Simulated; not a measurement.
# Simulated STM of 1T-PbO2, 2 layers, AB

What would an STM show on 1T-PbO2, 2 layers, AB at several biases?

Calculated with an electronic-structure code; plane-wave DFT, r2SCAN-D4, built-in PAW, in the first sound run; inputs show where later runs differ.

**1. Set-up**

The cell holds 6 atoms: 4 O and 2 Pb. Cell: a = 2.874 Å, b = 2.874 Å, c = 45.622 Å, α = 90.0°, β = 90.0°, γ = 120.0°. Vacuum lies along c.

As a file:

```cif
data_structure
_symmetry_space_group_name_H-M 'P 1'
_symmetry_Int_Tables_number 1
_cell_length_a 2.8742
_cell_length_b 2.8742
_cell_length_c 45.6223
_cell_angle_alpha 90.000
_cell_angle_beta 90.000
_cell_angle_gamma 120.000
_cell_volume 326.40
loop_
_atom_site_label
_atom_site_type_symbol
_atom_site_fract_x
_atom_site_fract_y
_atom_site_fract_z
_atom_site_occupancy
O1 O 0.66667 0.33333 0.41975 1
Pb2 Pb 0.00000 0.00000 0.44398 1
O3 O 0.33333 0.66667 0.46822 1
O4 O 0.00000 0.00000 0.53178 1
Pb5 Pb 0.33333 0.66667 0.55602 1
O6 O 0.66667 0.33333 0.58025 1
```

**2. Relaxing the slab**

The starting cell is a guess, so the in-plane lattice and the atoms are relaxed first, with the slab cut off from its images along the normal.

input.yaml reads:

```yaml
crystal:
  lattice:
    - [2.874242, 0.0, 0.0]
    - [-1.437121, 2.4891665886, 0.0]
    - [0.0, 0.0, 45.6222714697]
  atoms:
    - { symbol: O, position: [0.6666666667, 0.3333333333, 0.4197511299] }
    - { symbol: Pb, position: [0.0, 0.0, 0.4439842037] }
    - { symbol: O, position: [0.3333333333, 0.6666666667, 0.4682172774] }
    - { symbol: O, position: [0.0, 0.0, 0.5317827226] }
    - { symbol: Pb, position: [0.3333333333, 0.6666666667, 0.5560157963] }
    - { symbol: O, position: [0.6666666667, 0.3333333333, 0.5802488701] }
  periodic: [true, true, false]
kpoints:
  mp_grid: { grid: [11, 11, 1] }
hamiltonian:
  xc: r2scan
  dispersion: d4
scf:
  occupations: { method: fermi_dirac, width: 0.05 }
  convergence: { dr2_threshold: 1.0e-09 }
relax:
  f_tol: 0.015
  max_steps: 90
  cell: {}
output:
  write_potential: true
  write_density: true
  volumetric_format: npy
```

Command:

```sh
$ dft run input.yaml --threads 2 --pin off --max-ram 3072MiB --backend cpu --events-out ev --progress --plain --runs-dir out
```

Numbers of over 12 decimals in the logs are rounded to 6 here.

Output:

```text
Warning: relax.cell: scf.convergence.dr2_threshold = 1e-9 eV is looser than the 1.99959282286e-10 eV advised for a relaxation that steers and ends on the stress (1e-10 eV for each atom of the cell: 6, times the square of relax.cell.stress_2d_tol = 0.05 N/m over 17.3 Å (the atoms' height at the walk's start and 5 Å past either face), 2.886e-2 GPa, over a crystal's default 0.05). What an SCF threshold leaves in a stress goes as its square root, and in the free energy as the threshold itself, and one threshold admits the most on a small cell: [figures from the program's tests cut] Set scf.convergence.dr2_threshold to 1.99959282286e-10 eV or tighter. [rest of the remark cut]
Engine: dft, aarch64-unknown-linux-gnu
Pseudopotentials: kind: paw
Pseudopotential: O, paw, valence charge 6, recommended cutoff 500 eV (meta_gga), O.paw
Pseudopotential: Pb, paw, valence charge 14, recommended cutoff 500 eV (meta_gga), Pb.paw
Functional definition: r2SCAN
  parameter k0 = 0.174
  parameter k1 = 0.065
  parameter a1 = 4.9479
  exchange = r2scan_x(k0 = k0, k1 = k1, a1 = a1)
  correlation = r2scan_c
Crystal: 6 atoms, lattice volume = 326.403 Å³
Basis set: ecut = 500 eV, 8219 PW (Γ), exchange–correlation on 96×96×1440 points (64 copies of the dense FFT grid, shifted against one another)
Bands: 32, of which v1, the nominal top of the filled ones, is band 26 counted from 1 (25 counted from 0)
Symmetry: 12 space group operations
Space group: P-3m1 (ITA 164), of the structure as read, at distance tolerance 6.9e-5 Å
k-points: 16 of 121
Non-local potential: O, projectors of the file, l = 0: 2, l = 1: 2, l = 2: 1
Non-local potential: Pb, projectors of the file, l = 0: 2, l = 1: 2, l = 2: 2, l = 3: 2
PAW form: soft (Blöchl's): semilocal exchange-correlation on the pseudo side does not see the compensation charge
PAW frozen core: O, regenerated for the run's functional (the file was generated under x = pbe(κ = 0.804, μ = 0.219515), c = pbe(β = 0.066725))
PAW frozen core: Pb, regenerated for the run's functional (the file was generated under x = pbe(κ = 0.804, μ = 0.219515), c = pbe(β = 0.066725))
PAW one-centre angular grid: O, 302 points (default); XC on 160 Gauss nodes
PAW one-centre angular grid: Pb, 590 points (default); XC on 160 Gauss nodes
Initial density: superposition of atomic densities (neutral atoms: chi_scale 0, normalization atom), corrected by the library's trained network
Initial wavefunctions: pseudopotential atomic-orbital guess
Functional: x = r2scan, c = r2scan; τ floored in thin density (d = 2e-4 eV/Å³)
SCF iter   1: F=—  HF=-26104.056483 eV  |F-HF|=—  |Δ(HF+E_count)|=         —  Δρ=5.65e-3  dr2=9.40e-2  dr2_τ=4.99e-1  ethr=1.77e-3  ⟨swp⟩=27.4  Hψ=6443  notcnv=0
preconditioner: auto → Resta (q_TF=auto, 2.009 Å⁻¹)  ε∞=1.6  [insulator: Δε(μ)=3.118 eV  Ē_g=19.455 eV  σ=0.050 eV  W_gap=1.00  n_scr=28 (ndim 8)  ℏωp=14.8 eV  f_vac=0.775  D(μ)=0.00/eV (n_scr^D=0)  ε∞_Penn≈1.6  vacuum switching on, ρ_ref=2.7e-2 e/Å³]
SCF iter   2: F=—  HF=-26104.243279 eV  |F-HF|=—  |Δ(HF+E_count)|=   1.87e-1  Δρ=4.17e-3  dr2=6.32e-2  dr2_τ=3.81e-3  ethr=1.81e-4  ⟨swp⟩=5.9  Hψ=1711  notcnv=0  defer=32
SCF iter   3: F=—  HF=-26104.239942 eV  |F-HF|=—  |Δ(HF+E_count)|=   3.34e-3  Δρ=2.63e-3  dr2=2.82e-2  dr2_τ=2.31e-3  ethr=1.22e-4  ⟨swp⟩=5.4  Hψ=1323  notcnv=0  defer=32
SCF iter   4: F=—  HF=-26104.237240 eV  |F-HF|=—  |Δ(HF+E_count)|=   2.70e-3  Δρ=6.86e-4  dr2=8.15e-4  dr2_τ=1.32e-4  ethr=5.42e-5  ⟨swp⟩=4.7  Hψ=1208  notcnv=0  defer=32
SCF iter   5: F=—  HF=-26104.237143 eV  |F-HF|=—  |Δ(HF+E_count)|=   9.72e-5  Δρ=1.82e-4  dr2=4.56e-5  dr2_τ=1.76e-5  ethr=1.57e-6  ⟨swp⟩=3.9  Hψ=1397  notcnv=0  defer=32
SCF iter   6: F=—  HF=-26104.237163 eV  |F-HF|=—  |Δ(HF+E_count)|=   2.01e-5  Δρ=8.67e-5  dr2=1.22e-5  dr2_τ=1.22e-6  ethr=8.76e-8  ⟨swp⟩=3.9  Hψ=1269  notcnv=0  defer=32
SCF iter   7: F=—  HF=-26104.237174 eV  |F-HF|=—  |Δ(HF+E_count)|=   1.10e-5  Δρ=2.29e-5  dr2=1.25e-6  dr2_τ=7.36e-8  ethr=2.35e-8  ⟨swp⟩=3.6  Hψ=1197  notcnv=0  defer=32
SCF iter   8: F=—  HF=-26104.237081 eV  |F-HF|=—  |Δ(HF+E_count)|=   9.24e-5  Δρ=3.55e-6  dr2=3.08e-8  dr2_τ=2.35e-9  ethr=2.41e-9  ⟨swp⟩=3.9  Hψ=1380  notcnv=0  defer=32
SCF iter   9: F=-26104.237081 eV  HF=-26104.237081 eV  |F-HF|=2.64e-9  |Δ(HF+E_count)|=   1.70e-8  Δρ=4.39e-7  dr2=4.44e-10  dr2_τ=4.05e-11  ethr=1.92e-12  ⟨swp⟩=14.5  Hψ=6582  notcnv=0
SCF 1 converged in 9 iterations: F = -26104.237081 eV  dr2 = 4.44e-10
  greatest PAW one-centre occupation: 0.991 electrons in one spin orbital (limit 2), on the Pb atom at site 4 (counted from 0), in its partial waves of l = 2
relax step   1: F+E_penalty+E_count = -26104.23708147 eV  Δ(F+E_penalty+E_count) = +0.000e0 eV  max|allowed force component| = 4.457e0 eV/Å  Δτ_max = 0.0000 Å  P = +113.234 N/m  Ω = 326.403 Å³  fix = [c, alpha, beta]  reactions: c +0.000 N/m  (9 SCF iters, accepted)
Crystal: 6 atoms, lattice volume = 358.966 Å³
Basis set: ecut = 500 eV, 9311 PW (Γ), exchange–correlation on 96×96×1440 points (64 copies of the dense FFT grid, shifted against one another)
Initial density: handed on by an earlier stage of this run
Initial wavefunctions: those handed on with the density
iter 1 solved again at ethr=1.06e-3 eV; its pass at ethr=3.10e-3 eV (dr2=5.49e-1 eV) is discarded
SCF iter   1: F=—  HF=-26107.973030 eV  |F-HF|=—  |Δ(HF+E_count)|=         —  Δρ=1.37e-2  dr2=5.52e-1  dr2_τ=1.48e0  ethr=1.06e-3  ⟨swp⟩=1.9  Hψ=5235  notcnv=0
preconditioner: auto → Resta (q_TF=auto, 1.977 Å⁻¹)  ε∞=1.6  [insulator: Δε(μ)=2.336 eV  Ē_g=17.894 eV  σ=0.050 eV  W_gap=1.00  n_scr=28 (ndim 8)  ℏωp=14.1 eV  f_vac=0.777  D(μ)=0.00/eV (n_scr^D=0)  ε∞_Penn≈1.6  vacuum switching on, ρ_ref=2.3e-2 e/Å³]
SCF iter   2: F=—  HF=-26108.432753 eV  |F-HF|=—  |Δ(HF+E_count)|=   4.60e-1  Δρ=3.70e-3  dr2=3.26e-2  dr2_τ=6.54e-3  ethr=1.06e-3  ⟨swp⟩=4.7  Hψ=1441  notcnv=0  defer=12
SCF iter   3: F=—  HF=-26108.432902 eV  |F-HF|=—  |Δ(HF+E_count)|=   1.49e-4  Δρ=1.27e-3  dr2=2.70e-3  dr2_τ=4.20e-4  ethr=6.28e-5  ⟨swp⟩=4.2  Hψ=1369  notcnv=0  defer=12
SCF iter   4: F=—  HF=-26108.434124 eV  |F-HF|=—  |Δ(HF+E_count)|=   1.22e-3  Δρ=8.50e-4  dr2=4.77e-3  dr2_τ=2.58e-4  ethr=5.20e-6  ⟨swp⟩=3.6  Hψ=1361  notcnv=0  defer=14
SCF iter   5: F=—  HF=-26108.433618 eV  |F-HF|=—  |Δ(HF+E_count)|=   5.05e-4  Δρ=3.67e-4  dr2=8.19e-4  dr2_τ=4.63e-5  ethr=5.20e-6  ⟨swp⟩=3.8  Hψ=1096  notcnv=0  defer=16
SCF iter   6: F=—  HF=-26108.433543 eV  |F-HF|=—  |Δ(HF+E_count)|=   7.52e-5  Δρ=9.60e-5  dr2=5.13e-5  dr2_τ=1.30e-6  ethr=1.57e-6  ⟨swp⟩=2.2  Hψ=775  notcnv=0  defer=17
[...]
relax step  10: F+E_penalty+E_count = -26110.98510498 eV  Δ(F+E_penalty+E_count) = -7.107e-2 eV  max|allowed force component| = 4.399e-3 eV/Å  Δτ_max = 0.0000 Å  P = +1.538 N/m  Ω = 448.718 Å³  fix = [c, alpha, beta]  reactions: c +0.000 N/m  stress off target by 1.54e0 N/m on what of the cell is left free  SCF on the basis re-selected at this cell (its energy is not comparable with the rows above)  (9 SCF iters)
relax step  11: F+E_penalty+E_count = -26110.99095842 eV  Δ(F+E_penalty+E_count) = -5.853e-3 eV  max|allowed force component| = 1.360e-2 eV/Å  Δτ_max = 0.0349 Å  P = -0.099 N/m  Ω = 454.645 Å³  energy of the carried Pulay correction = -4.304e-4 eV  fix = [c, alpha, beta]  reactions: c -0.000 N/m  (10 SCF iters, accepted)
relax step  12: F+E_penalty+E_count = -26110.99113762 eV  Δ(F+E_penalty+E_count) = -1.792e-4 eV  max|allowed force component| = 1.877e-3 eV/Å  Δτ_max = 0.0119 Å  P = -0.000 N/m  Ω = 454.847 Å³  energy of the carried Pulay correction = -4.455e-4 eV  fix = [c, alpha, beta]  reactions: c -0.000 N/m  (9 SCF iters, accepted)
iter 1 solved again at ethr=1.11e-7 eV; its pass at ethr=3.10e-3 eV (dr2=5.77e-5 eV) is discarded
SCF iter   1: F=—  HF=-26110.990553 eV  |F-HF|=—  |Δ(HF+E_count)|=         —  Δρ=5.14e-5  dr2=3.37e-7  dr2_τ=4.37e-7  ethr=1.11e-7  ⟨swp⟩=7.7  Hψ=7294  notcnv=0
preconditioner: auto → Resta (q_TF=auto, 1.901 Å⁻¹)  ε∞=1.6  [insulator: Δε(μ)=1.080 eV  Ē_g=16.662 eV  σ=0.050 eV  W_gap=1.00  n_scr=26 (ndim 8)  ℏωp=12.6 eV  f_vac=0.802  D(μ)=0.00/eV (n_scr^D=0)  ε∞_Penn≈1.6  vacuum switching on, ρ_ref=2.0e-2 e/Å³]
SCF iter   2: F=—  HF=-26110.991195 eV  |F-HF|=—  |Δ(HF+E_count)|=   6.42e-4  Δρ=2.57e-5  dr2=9.63e-8  dr2_τ=1.64e-5  ethr=6.48e-10  ⟨swp⟩=5.1  Hψ=1856  notcnv=0
SCF iter   3: F=—  HF=-26110.991507 eV  |F-HF|=—  |Δ(HF+E_count)|=   3.12e-4  Δρ=6.16e-6  dr2=1.03e-7  dr2_τ=4.58e-8  ethr=1.85e-10  ⟨swp⟩=4.8  Hψ=1686  notcnv=0
SCF iter   4: F=—  HF=-26110.991532 eV  |F-HF|=—  |Δ(HF+E_count)|=   2.53e-5  Δρ=3.07e-6  dr2=3.45e-8  dr2_τ=7.01e-9  ethr=1.85e-10  ⟨swp⟩=3.9  Hψ=1296  notcnv=0
SCF iter   5: F=—  HF=-26110.991538 eV  |F-HF|=—  |Δ(HF+E_count)|=   6.26e-6  Δρ=1.32e-6  dr2=4.51e-9  dr2_τ=1.70e-9  ethr=6.63e-11  ⟨swp⟩=4.0  Hψ=1318  notcnv=0
iter 6 met the thresholds in force, and the SCF goes on: an eigenvalue changes by 5.12 meV, over its tolerance of 1.08 meV (output.eigenvalues, Limitations)
SCF iter   6: F=-26110.991543 eV  HF=-26110.991542 eV  |F-HF|=6.05e-7  |Δ(HF+E_count)|=   3.57e-6  Δρ=5.01e-7  dr2=3.54e-10  dr2_τ=1.95e-10  ethr=1.92e-12  ⟨swp⟩=20.1  Hψ=6044  notcnv=0
iter 7 met the thresholds in force, and the SCF goes on: an eigenvalue changes by 4.74 meV, over its tolerance of 1.01 meV (output.eigenvalues, Limitations)
SCF iter   7: F=-26110.991543 eV  HF=-26110.991543 eV  |F-HF|=1.57e-8  |Δ(HF+E_count)|=   5.90e-7  Δρ=1.29e-7  dr2=3.00e-11  dr2_τ=1.11e-11  ethr=1.00e-12  ⟨swp⟩=12.8  Hψ=4420  notcnv=0
Mixer restart at iter 7: flushing history
SCF iter   8: F=-26110.991543 eV  HF=-26110.991543 eV  |F-HF|=1.71e-10  |Δ(HF+E_count)|=   1.58e-8  Δρ=8.36e-8  dr2=2.71e-11  dr2_τ=2.43e-12  ethr=1.00e-12  ⟨swp⟩=11.7  Hψ=4126  notcnv=0
SCF 13 converged in 8 iterations: F = -26110.991543 eV  dr2 = 2.71e-11
relax step  13: F+E_penalty+E_count = -26110.99154266 eV  Δ(F+E_penalty+E_count) = -4.050e-4 eV  max|allowed force component| = 1.891e-3 eV/Å  Δτ_max = 0.0000 Å  P = -0.008 N/m  Ω = 454.847 Å³  fix = [c, alpha, beta]  reactions: c -0.000 N/m  stress off target by 8.36e-3 N/m on what of the cell is left free  SCF on the basis re-selected at this cell (its energy is not comparable with the rows above)  (8 SCF iters)
basis re-selected at this cell: Δ(F+E_penalty+E_count) = -4.050e-4 eV, ΔP = -0.008 N/m vs the last step (what re-selecting the basis moved, of the pressure what is left beyond the Pulay correction that the steps carried, after the strain that the cell walked since its last selection, with what the two solves' SCF thresholds leave and, on support functions, any second-order correction that the steps lacked; it is no m [...]
WARN: The output density's exchange-correlation potential varies sharply where the density is thin. Do not read a vacuum level from v_tot or v_xc, or from such a field of the output density. On a cell that repeats whose density bears no net charge and no dipole along the vacuum's axis use v_es (v_loc + v_h of the components); under efield.dipole_correction with no amplitude use v_es + v_field, which holds any externa [...]
SCF converged after 8 iterations
an eigenvalue changed by more than its tolerance at an iteration that met the thresholds in force, so the SCF went on 2 times, its first undamped step at iteration 7: the last check found none over its tolerance
Free energy (F): -26110.991543 eV
Harris-Foulkes:  -26110.991543 eV  (|F-HF|=1.71e-10)
Internal energy: -26110.991540 eV  (E = F + TS)
E sigma→0 (E₀):  -26110.991541 eV
Entropy (-TS):   -0.000003 eV (-0.000 meV/atom)
Fermi energy:    -7.623201 eV
--- Per-component energies (eV) ---
  E_band       = -937.186467
  E_kinetic    = 1282.805087
  E_local      = -221053.033125  (includes V_loc(G=0)·N_el)
  E_nonlocal   = 904.012457
  E_hartree    = 109726.961871
  E_xc         = -697.951007
  E_vxc        = -697.180576  (∫ρ·V_xc dr)
  E_paw        = -21533.299061  (= ΣΔE_a)
  E_vpaw       = -875.130067  (= ΣTr[D̂ρ^β])
  E_aug_tail   = 0.003879  (compensation charges beyond the density's cutoff)
  E_vtau       = 47.412073  (kinetic-family band-sum trace: ∫τ·v_τ [+ j·A + Jᵃ·Aᵃ] dr)
  E_ewald      = 105258.122045
  E_disp       = -0.416927  (pairwise vdW)
  E_core_change = 1.803241  (= ΣΔE_core)
  E_smearing   = -0.000003  (= −TS)
  E_closure    = -0.000000  (closes the sum)
  Σ components = -26110.991543   (vs F -26110.991543, Δ=0.00e0)
--- Forces (eV/Å), atoms counted from 1 ---
  atom   1  O     -0.00000000    -0.00000000     0.00189116
  atom   2  Pb     0.00000000     0.00000000    -0.00167423
  atom   3  O      0.00000000     0.00000000     0.00175206
  atom   4  O     -0.00000000    -0.00000000    -0.00175206
  atom   5  Pb    -0.00000000    -0.00000000     0.00167423
  atom   6  O      0.00000000     0.00000000    -0.00189116
  max |Σ_I F_I| component: 4.34e-19 eV/Å
--- 2D stress c σ (N/m, compression-positive) ---
       -0.008361       0.000000       0.000000
        0.000000      -0.008361      -0.000000
        0.000000      -0.000000      -0.000000
  P = ½ c Tr σ = -0.0084 N/m
--- Band table (eV; the first three rows and the last of 16) ---
  k-point 0: bands = [... 22 lower, -8.8447, -8.7318, -8.7318, -8.6892, -7.1812, -5.9681, -2.3487, -2.2417, ... 2 higher]
  k-point 1: bands = [... 22 lower, -8.8310, -8.7962, -8.6977, -8.5753, -6.7714, -5.8094, -2.0727, -1.9789, ... 2 higher]
  k-point 2: bands = [... 22 lower, -8.8403, -8.7974, -8.6172, -8.4549, -5.9258, -5.4039, -1.5228, -1.3097, ... 2 higher]
  k-point 15: bands = [... 22 lower, -8.6777, -8.6430, -8.4318, -8.3479, -3.9864, -3.9352, 0.9397, 1.3806, ... 2 higher]
  the weakly bound empty levels are not read free of the cell's end (no_gap_told)
--- Relaxed structure (11 steps of the walk, 11 accepted, 2 SCFs on fresh bases) ---
  F+E_penalty+E_count = -26110.99154266 eV   max|allowed force component| = 1.891e-3 eV/Å   (the final SCF, on the basis selected at the relaxed cell)
  cell:  # Å, volume = 454.8473 Å³
    - [3.392962, 0, 0]
    - [-1.696481, 2.938392, 0]
    - [0, 0, 45.6222714697]
  atoms:
    - { symbol: O, position: [0.666667, 0.333333, 0.432840] }
    - { symbol: Pb, position: [0, 0, 0.455381] }
    - { symbol: O, position: [0.333333, 0.666667, 0.477398] }
    - { symbol: O, position: [0, 0, 0.522602] }
    - { symbol: Pb, position: [0.333333, 0.666667, 0.544619] }
    - { symbol: O, position: [0.666667, 0.333333, 0.567160] }
```

Wall time 9.8 min (2 threads of Arm Neoverse N1, shared host); peak memory 1.7 GiB.

The steps of the relaxation:

```tsv
step	energy less that of the first step (eV)	largest force component (eV/Å)	volume (Å³)
1	0.0000	4.4573	326.40
2	-4.1964	1.0293	358.97
3	-5.8318	0.4305	393.09
4	-6.5219	0.1535	427.86
5	-6.6353	0.0957	441.26
6	-6.6584	0.0810	444.23
7	-6.6709	0.0446	446.25
8	-6.6766	0.0356	448.48
9	-6.6770	0.0021	448.72
10*	-6.7480	0.0044	448.72
11	-6.7539	0.0136	454.65
12	-6.7541	0.0019	454.85
13*	-6.7545	0.0019	454.85
```

Relaxation steps marked * repeat the geometry before them on a plane-wave basis chosen anew for their cell, so energy and pressure can jump there.

The run keeps the 12 symmetry operations that it works with, so distortions that break them were not tested.

```tsv
cell as run	before	after	change
a (Å)	2.874	3.393	+18.0 %
b (Å)	2.874	3.393	+18.0 %
```

The atoms that moved most (Å, along periodic axes as changes of fractional coordinates times the final cell, across vacuum about the mean position):

```tsv
atom	dx	dy	dz	length
O6	0.000	0.000	-0.597	0.597
O1	0.000	0.000	0.597	0.597
Pb5	0.000	0.000	-0.520	0.520
Pb2	0.000	0.000	0.520	0.520
O3	0.000	0.000	0.419	0.419
O4	0.000	0.000	-0.419	0.419
```

The relaxed structure:

```xyz
6
Lattice="3.3930 0.0000 0.0000 -1.6965 2.9384 0.0000 0.0000 0.0000 45.6223" Properties=species:S:1:pos:R:3
O     1.6965    0.9795   19.7472
Pb    0.0000    0.0000   20.7755
O     0.0000    1.9589   21.7800
O     0.0000    0.0000   23.8423
Pb    0.0000    1.9589   24.8467
O     1.6965    0.9795   25.8751
```

The lattice constant a goes from 2.874 to 3.393 Å.

[end of part 1 of 3]

[Logs are printed without paths, hosts, clocks, repeated set-up lines and the standing remarks that a program may print on its own settings, such as how far it seeks lower states.]

[Hosts, paths, dates, database ids (printed as entryN), source tags and the programs' standing remarks are cut or masked in the printed files.]
